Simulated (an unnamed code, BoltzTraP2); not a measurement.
## NaAgH2 (invented, alpha-NaFeO2 type): band edges, effective masses and transport

How do electrons and holes move in NaAgH2 (invented, alpha-NaFeO2 type)? Find the band edges, their curvature and the transport coefficients against doping.

Calculated with the unnamed code; DFT LDA, scalar-relativistic, plane waves, PAW.

### Step 1. Starting point

The structure is trigonal, space group R-3m (No. 166). Conventional cell: a = 3.514 Å, b = 3.514 Å, c = 17.217 Å, α = 90.00°, β = 90.00°, γ = 120.00°. Nearest to Na lie 6 H at 2.48 to 2.49 Å. Nearest to Ag lie 6 H at 2.48 to 2.49 Å. H has 3 Na at 2.48 to 2.49 Å and 3 Ag at 2.48 to 2.49 Å nearest. Farther neighbours are not listed.

### Step 2. A first look on a coarse mesh

A cheap first run: it tells metal from semiconductor and sets the mesh and the occupations of what follows.

Contents of input.yaml:

```yaml
crystal:
  lattice:
    - [1.75716, 1.014497, 5.738862]
    - [-1.75716, 1.014497, 5.738862]
    - [0.0, -2.028994, 5.738862]
  atoms:
    - { symbol: Na, position: [1.0, 0.0, 0.0] }
    - { symbol: Ag, position: [0.5, 0.5, 0.5] }
    - { symbol: H, position: [0.25, 0.25, 0.25] }
    - { symbol: H, position: [0.75, 0.75, 0.75] }
kpoints:
  mp_grid: { grid: [6, 6, 6] }
hamiltonian:
  xc: lda
scf:
  occupations: { method: gaussian, width: 0.1 }
output:
  forces: true
  stress: true
  eigenvalues: true
```

Launch:

```
dft run input.yaml --threads 2 --pin off --max-ram 5120MiB --backend cpu --events-out ev --progress --plain --runs-dir out
```

Numbers of over 12 decimals in the logs are rounded to 6 here.

Log:

```text
basis.fft_grid_basis auto: the FFT boxes are laid along the combinations [[1, 0, -1], [0, 1, -1], [0, 0, 1]] of the cell's own vectors, 3.514, 3.514 and 6.087 Å long. The dense box has 24×24×45 points. Along the cell's own vectors, as sized, it would have 45×45×45, 3.52 times as many. Of the 12 symmetry operations that the crystal satisfies within crystal.symmetry.tolerance (time reversal apart; of a slab, those that [...]
Engine: dft, x86_64-unknown-linux-gnu
Pseudopotentials: kind: paw
Pseudopotential: Na, paw, valence charge 9, recommended cutoff 420 eV (normal), Na.paw
Pseudopotential: Ag, paw, valence charge 19, recommended cutoff 420 eV (normal), Ag.paw
Pseudopotential: H, paw, valence charge 1, recommended cutoff 420 eV (normal), H.paw
Functional definition: SPW92
  exchange = slater_x
  correlation = pw_c
Crystal: 4 atoms, lattice volume = 61.382 Å³
Basis set: ecut = 420 eV, 1219 PW (Γ), FFT grids on a1−a3, a2−a3, a3
Bands: 19, of which v1, the nominal top of the filled ones, is band 15 counted from 1 (14 counted from 0)
Symmetry: 12 space group operations
Space group: R-3m (ITA 166), of the structure as read, at distance tolerance 3.9e-5 Å
k-points: 32 of 216
Non-local potential: Na, projectors of the file, l = 0: 3, l = 1: 2, l = 2: 1
Non-local potential: Ag, projectors of the file, l = 0: 3, l = 1: 2, l = 2: 2, l = 3: 1
Non-local potential: H, projectors of the file, l = 0: 2, l = 1: 1
PAW form: soft (Blöchl's): semilocal exchange-correlation on the pseudo side does not see the compensation charge
PAW frozen core: Na, regenerated for the run's functional, and the local potential with it (the file was generated under x = pbe(κ = 0.804, μ = 0.219515), c = pbe(β = 0.066725))
PAW frozen core: Ag, regenerated for the run's functional, and the local potential with it (the file was generated under x = pbe(κ = 0.804, μ = 0.219515), c = pbe(β = 0.066725))
PAW one-centre angular grid: Na, 110 points (default); XC on 64 Gauss nodes
PAW one-centre angular grid: Ag, 590 points (default); XC on 64 Gauss nodes
PAW one-centre angular grid: H, 110 points (default); XC on 64 Gauss nodes
Initial density: superposition of atomic densities (neutral atoms: chi_scale 0, normalization atom), corrected by the library's trained network
Initial wavefunctions: pseudopotential atomic-orbital guess
Functional: x = slater, c = lda
SCF iter   1: F=—  HF=-8954.764911 eV  |F-HF|=—  |Δ(HF+E_count)|=         —  Δρ=1.21e-2  dr2=7.44e-2  ethr=1.77e-3  ⟨swp⟩=4.6  Hψ=2448  notcnv=0
preconditioner: auto → none  [insulator: Δε(μ)=1.488 eV  Ē_g=7.967 eV  σ=0.100 eV  W_gap=1.00  n_scr=16 (ndim 8)  ℏωp=17.7 eV  f_vac=0.005  D(μ)=0.00/eV (n_scr^D=0)  ε∞_Penn≈6.0]
SCF iter   2: F=—  HF=-8954.739132 eV  |F-HF|=—  |Δ(HF+E_count)|=   2.58e-2  Δρ=3.32e-3  dr2=4.16e-3  ethr=2.48e-4  ⟨swp⟩=2.1  Hψ=1174  notcnv=0
SCF iter   3: F=—  HF=-8954.738169 eV  |F-HF|=—  |Δ(HF+E_count)|=   9.63e-4  Δρ=1.47e-3  dr2=1.56e-3  ethr=1.39e-5  ⟨swp⟩=2.2  Hψ=1055  notcnv=0
SCF iter   4: F=—  HF=-8954.737763 eV  |F-HF|=—  |Δ(HF+E_count)|=   4.06e-4  Δρ=5.14e-4  dr2=5.31e-5  ethr=5.18e-6  ⟨swp⟩=2.0  Hψ=816  notcnv=0
SCF iter   5: F=—  HF=-8954.737755 eV  |F-HF|=—  |Δ(HF+E_count)|=   8.06e-6  Δρ=1.53e-4  dr2=3.88e-6  ethr=1.77e-7  ⟨swp⟩=2.0  Hψ=1086  notcnv=0
SCF iter   6: F=-8954.737755 eV  HF=-8954.737755 eV  |F-HF|=1.86e-8  |Δ(HF+E_count)|=   1.11e-7  Δρ=1.56e-5  dr2=5.77e-8  ethr=3.33e-10  ⟨swp⟩=4.4  Hψ=2787  notcnv=0
SCF 1 converged in 6 iterations: F = -8954.737755 eV  dr2 = 5.77e-8
  greatest PAW one-centre occupation: 1.002 electrons in one spin orbital (limit 2), on the Ag atom at site 1 (counted from 0), in its partial waves of l = 0
SCF converged after 6 iterations
Free energy (F): -8954.737755 eV
Harris-Foulkes:  -8954.737755 eV  (|F-HF|=1.86e-8)
Internal energy: -8954.737755 eV  (E = F + TS)
E sigma→0 (E₀):  -8954.737755 eV
Fermi energy:    5.105678 eV
--- Per-component energies (eV) ---
  E_band       = -656.533268
  E_kinetic    = 668.135453
  E_local      = -4720.921515  (includes V_loc(G=0)·N_el)
  E_nonlocal   = 208.066361
  E_hartree    = 1973.333799
  E_xc         = -234.557007
  E_vxc        = -300.841315  (∫ρ·V_xc dr)
  E_paw        = -4017.768820  (= ΣΔE_a)
  E_vpaw       = -457.639165  (= ΣTr[D̂ρ^β])
  E_aug_tail   = -0.001530  (compensation charges beyond the density's cutoff)
  E_ewald      = -2831.890192
  E_core_change = 0.865698  (= ΣΔE_core)
  E_smearing   = -0.000000  (= −TS)
  E_closure    = -0.000000  (closes the sum)
  Σ components = -8954.737755   (vs F -8954.737755, Δ=0.00e0)
--- Forces (eV/Å), atoms counted from 1 ---
  atom   1  Na     0.00000000    -0.00000000     0.00000000
  atom   2  Ag    -0.00000000     0.00000000     0.00000000
  atom   3  H     -0.00000000     0.00000000    -0.57293397
  atom   4  H      0.00000000    -0.00000000     0.57293397
  max |Σ_I F_I| component: 1.11e-16 eV/Å
--- Stress (GPa, compression-positive) ---
      -10.301451      -0.000000      -0.000000
       -0.000000     -10.301451       0.000000
       -0.000000       0.000000      -9.944048
  P = ⅓ Tr σ = -10.1823 GPa (-101.823 kbar)
--- Band table (eV; the first three rows and the last of 32) ---
  k-point 0: bands = [... 11 lower, 1.2013, 1.4992, 1.4992, 2.0054, 6.0738, 12.2229, 12.6487, 16.8700]
  k-point 1: bands = [... 11 lower, 1.2115, 1.3420, 1.4711, 2.7870, 6.4600, 10.9031, 11.2345, 14.5986]
  k-point 2: bands = [... 11 lower, 1.3596, 1.4151, 1.6449, 3.7421, 7.2141, 8.2919, 9.4019, 12.4692]
  k-point 31: bands = [... 11 lower, 1.2017, 1.2017, 1.5016, 1.5016, 8.9536, 9.7299, 13.2105, 14.9860]
```

Elapsed: 0.43 s, on 2 threads of AMD EPYC 9R45, shared host; peak memory 0.38 GiB; 0.75 s of CPU time.

Reading the cycles: dr2 is the Hartree energy of the density residual (eV), the measure of convergence; HF is the Harris–Foulkes estimate of the energy, which meets the free energy F at convergence.

This step gave:

| Item | Value |
| --- | --- |
| free energy | -8954.7378 eV |
| pressure | -10.18 GPa |
| energy per atom | -2238.6844 eV |
| volume per atom | 15.35 Å³ |
| VBM k | 0.1667, 0.3333, -0.1667 |
| CBM k | 0, -0.5, -0.5 |
| gap on the ground-state mesh | 1.590 eV |
| direct gap on the ground-state mesh | 1.606 eV |

Force by atom:

```tsv
atom	x (eV/Å)	y (eV/Å)	z (eV/Å)	size
Na1	0.000	0.000	0.000	0.000
Ag2	0.000	0.000	0.000	0.000
H3	0.000	0.000	-0.573	0.573
H4	0.000	0.000	0.573	0.573
```

The cell starts stretched (-10.2 GPa), and the mesh shows a gap of 1.59 eV.

### Step 3. Rough relaxation

The start is far from rest, so a rough relaxation on the coarse mesh comes first.

Edit input.yaml of step 2 so:

```diff
@@ -20 +20,6 @@
   eigenvalues: true
+relax:
+  adjacent_minimum: "off"
+  f_tol: 0.05
+  max_steps: 80
+  cell: { stress_tol: 0.5 }
```

Log:

```text
[...]
Crystal: 4 atoms, lattice volume = 61.382 Å³
Basis set: ecut = 420 eV, 1219 PW (Γ), FFT grids on a1−a3, a2−a3, a3
Bands: 19, of which v1, the nominal top of the filled ones, is band 15 counted from 1 (14 counted from 0)
Symmetry: 12 space group operations
[...]
k-points: 32 of 216
[...]
SCF iter   1: F=—  HF=-8954.764911 eV  |F-HF|=—  |Δ(HF+E_count)|=         —  Δρ=1.21e-2  dr2=7.44e-2  ethr=1.77e-3  ⟨swp⟩=4.6  Hψ=2448  notcnv=0
[...]
SCF iter   6: F=-8954.737755 eV  HF=-8954.737755 eV  |F-HF|=1.86e-8  |Δ(HF+E_count)|=   1.11e-7  Δρ=1.56e-5  dr2=5.78e-8  ethr=3.33e-10  ⟨swp⟩=4.4  Hψ=2787  notcnv=0
SCF 1 converged in 6 iterations: F = -8954.737755 eV  dr2 = 5.78e-8
[...]
relax step   1: F+E_penalty+E_count = -8954.73775472 eV  Δ(F+E_penalty+E_count) = +0.000e0 eV  max|allowed force component| = 5.729e-1 eV/Å  Δτ_max = 0.0000 Å  P = -10.182 GPa  Ω = 61.382 Å³  (6 SCF iters, dr2 threshold 1.00e-7 eV, accepted)
Crystal: 4 atoms, lattice volume = 52.932 Å³
Basis set: ecut = 420 eV, 1033 PW (Γ), FFT grids on a1−a3, a2−a3, a3
[...]
iter 1 solved again at ethr=6.04e-4 eV; its pass at ethr=3.10e-3 eV (dr2=1.81e-1 eV) is discarded
[...]
SCF iter   7: F=-8955.363364 eV  HF=-8955.363364 eV  |F-HF|=3.77e-8  |Δ(HF+E_count)|=   5.53e-7  Δρ=9.62e-6  dr2=4.46e-8  ethr=1.33e-9  ⟨swp⟩=3.0  Hψ=2182  notcnv=0
SCF 2 converged in 7 iterations: F = -8955.363364 eV  dr2 = 4.46e-8
relax step   2: F+E_penalty+E_count = -8955.36336398 eV  Δ(F+E_penalty+E_count) = -6.256e-1 eV  max|allowed force component| = 3.874e-1 eV/Å  Δτ_max = 0.1234 Å  P = -8.398 GPa  Ω = 52.932 Å³  energy of the carried Pulay correction = +3.042e-3 eV  (7 SCF iters, dr2 threshold 4.00e-7 eV, accepted)
Crystal: 4 atoms, lattice volume = 45.426 Å³
Basis set: ecut = 420 eV, 893 PW (Γ), FFT grids on a1−a3, a2−a3, a3
[...]
SCF iter   6: F=-8955.691325 eV  HF=-8955.691325 eV  |F-HF|=1.31e-8  |Δ(HF+E_count)|=   2.07e-8  Δρ=7.12e-6  dr2=1.49e-8  ethr=1.33e-9  ⟨swp⟩=5.2  Hψ=2388  notcnv=0
SCF 3 converged in 6 iterations: F = -8955.691325 eV  dr2 = 1.49e-8
relax step   3: F+E_penalty+E_count = -8955.69132535 eV  Δ(F+E_penalty+E_count) = -3.280e-1 eV  max|allowed force component| = 1.109e-1 eV/Å  Δτ_max = 0.0793 Å  P = -2.764 GPa  Ω = 45.426 Å³  energy of the carried Pulay correction = +6.151e-3 eV  (6 SCF iters, dr2 threshold 4.00e-7 eV, accepted)
[...]
relax step   4: F+E_penalty+E_count = -8955.70733869 eV  Δ(F+E_penalty+E_count) = -1.601e-2 eV  max|allowed force component| = 4.325e-2 eV/Å  Δτ_max = 0.0214 Å  P = +1.679 GPa  Ω = 42.370 Å³  energy of the carried Pulay correction = +7.546e-3 eV  (6 SCF iters, dr2 threshold 4.00e-7 eV, accepted)
[...]
relax step   5: F+E_penalty+E_count = -8955.71238926 eV  Δ(F+E_penalty+E_count) = -5.051e-3 eV  max|allowed force component| = 1.337e-3 eV/Å  Δτ_max = 0.0016 Å  P = +0.033 GPa  Ω = 43.394 Å³  energy of the carried Pulay correction = +7.069e-3 eV  (5 SCF iters, dr2 threshold 4.00e-7 eV, accepted)
[...]
SCF iter   5: F=-8955.708650 eV  HF=-8955.708650 eV  |F-HF|=2.02e-10  |Δ(HF+E_count)|=   6.68e-9  Δρ=3.29e-6  dr2=1.10e-9  ethr=1.33e-11  ⟨swp⟩=3.0  Hψ=2276  notcnv=0
SCF 6 converged in 5 iterations: F = -8955.708650 eV  dr2 = 1.10e-9
relax step   6: F+E_penalty+E_count = -8955.70864990 eV  Δ(F+E_penalty+E_count) = +3.739e-3 eV  max|allowed force component| = 9.201e-4 eV/Å  Δτ_max = 0.0000 Å  P = -0.022 GPa  Ω = 43.394 Å³  stress off target by 4.35e-2 GPa  SCF on the basis re-selected at this cell (its energy is not comparable with the rows above)  (5 SCF iters)
basis re-selected at this cell: Δ(F+E_penalty+E_count) = +3.739e-3 eV, ΔP = -0.055 GPa vs the last step (what re-selecting the basis moved, of the pressure what is left beyond the Pulay correction that the steps carried, after the strain that the cell walked since its last selection, with what the two solves' SCF thresholds leave and, on support functions, any second-order correction that the steps lacked; it is no measure of the basis error at this ecutwfc). The dense FFT grid was sized anew with the basis: this SCF ran on 24×24×40 points, the steps before it on 24×24×45, so part of this shift can come from that change (see relax.cell in the input reference). [rest of the remark cut]
SCF converged after 5 iterations
Free energy (F): -8955.708650 eV
[...]
Internal energy: -8955.708650 eV  (E = F + TS)
E sigma→0 (E₀):  -8955.708650 eV
Fermi energy:    9.793798 eV
[...]
--- Forces (eV/Å), atoms counted from 1 ---
  atom   1  Na     0.00000000    -0.00000000    -0.00000000
  atom   2  Ag    -0.00000000     0.00000000    -0.00000000
  atom   3  H      0.00000000     0.00000000    -0.00092013
  atom   4  H      0.00000000     0.00000000     0.00092013
  max |Σ_I F_I| component: 4.34e-19 eV/Å
--- Stress (GPa, compression-positive) ---
       -0.043547      -0.000000      -0.000000
       -0.000000      -0.043547       0.000000
       -0.000000       0.000000       0.022125
  P = ⅓ Tr σ = -0.0217 GPa (-0.217 kbar)
--- Band table (eV; the first three rows and the last of 32) ---
  k-point 0: bands = [... 11 lower, 4.4033, 4.9371, 5.0619, 5.0619, 10.7837, 17.8159, 18.9056, 23.3299]
  k-point 1: bands = [... 11 lower, 4.4523, 4.6739, 5.0057, 6.5218, 11.2740, 16.2373, 17.0336, 20.9797]
  k-point 2: bands = [... 11 lower, 4.6001, 4.8789, 5.2921, 8.0402, 12.5023, 12.8374, 14.3533, 18.1525]
  k-point 31: bands = [... 11 lower, 4.4050, 4.4050, 5.0679, 5.0679, 13.4251, 16.0418, 18.8124, 20.5978]
--- Relaxed structure (5 steps of the walk, 5 accepted, 1 SCFs on fresh bases) ---
  F+E_penalty+E_count = -8955.70864990 eV   max|allowed force component| = 9.201e-4 eV/Å   (the final SCF, on the basis selected at the relaxed cell)
  cell:  # Å, volume = 43.3944 Å³
    - [1.560814, 0.901137, 5.142096]
    - [-1.560814, 0.901137, 5.142096]
    - [0, -1.802273, 5.142096]
  atoms:
    - { symbol: Na, position: [1.000000, 0.0, -5.551115123125783e-17] }
    - { symbol: Ag, position: [0.500000, 0.500000, 0.500000] }
    - { symbol: H, position: [0.237075, 0.237075, 0.237075] }
    - { symbol: H, position: [0.762925, 0.762925, 0.762925] }
```

It took 2.6 s on 2 threads; peak memory 0.41 GiB; 4.8 s of CPU time.

Relaxation path:

```tsv
step	energy less that of the first step (eV)	largest force component (eV/Å)	pressure (GPa)	volume (Å³)
1	0.0000	0.5729	-10.18	61.38
2	-0.6256	0.3874	-8.40	52.93
3	-0.9536	0.1109	-2.76	45.43
4	-0.9696	0.0433	1.68	42.37
5	-0.9746	0.0013	0.03	43.39
6*	-0.9709	0.0009	-0.02	43.39
```

Relaxation steps marked * repeat the geometry before them on a plane-wave basis chosen anew for their cell, so energy and pressure can jump there.

The run keeps the 12 symmetry operations that it works with, so distortions that break them were not tested.

```tsv
conventional cell, symmetrised	before	after	change
a (Å)	3.514	3.122	-11.2 %
b (Å)	3.514	3.122	-11.2 %
c (Å)	17.217	15.426	-10.4 %
volume (Å³/atom)	15.35	10.85	-29.3 %
```

The atoms that moved most (Å, as changes of fractional coordinates times the final cell):

```tsv
atom	dx	dy	dz	length
H3	0.000	0.000	-0.199	0.199
H4	0.000	0.000	0.199	0.199
```

Final coordinates:

```xyz
4
Lattice="1.5608 0.9011 5.1421 -1.5608 0.9011 5.1421 0.0000 -1.8023 5.1421" Properties=species:S:1:pos:R:3 pbc="T T T"
Na    1.5608    0.9011    5.1421
Ag    0.0000    0.0000    7.7131
H     0.0000    0.0000    3.6572
H     0.0000    0.0000   11.7691
```

Numbers from this step:

```
free energy                         : -8955.7086 eV
pressure                            : -0.02166 GPa
energy per atom                     : -2238.9272 eV
volume per atom                     : 10.85 Å³
CBM k                               : 0.1667, -0.3333, -0.3333
gap on the ground-state mesh        : 1.587 eV
direct gap on the ground-state mesh : 1.629 eV
```

The relaxation ends with a largest force component of 9.2e-4 eV/Å and a pressure of -0.02 GPa.

[end of part 1 of 3]

[Launcher and loader lines and one remark on files are left out of these logs.]

[Logs are printed without paths, hosts, clocks, repeated set-up lines and the standing remarks that a program may print on its own settings, such as how far it seeks lower states.]

[Hosts, paths, dates, database ids (printed as entryN), source tags and the programs' standing remarks are cut or masked in the printed files.]
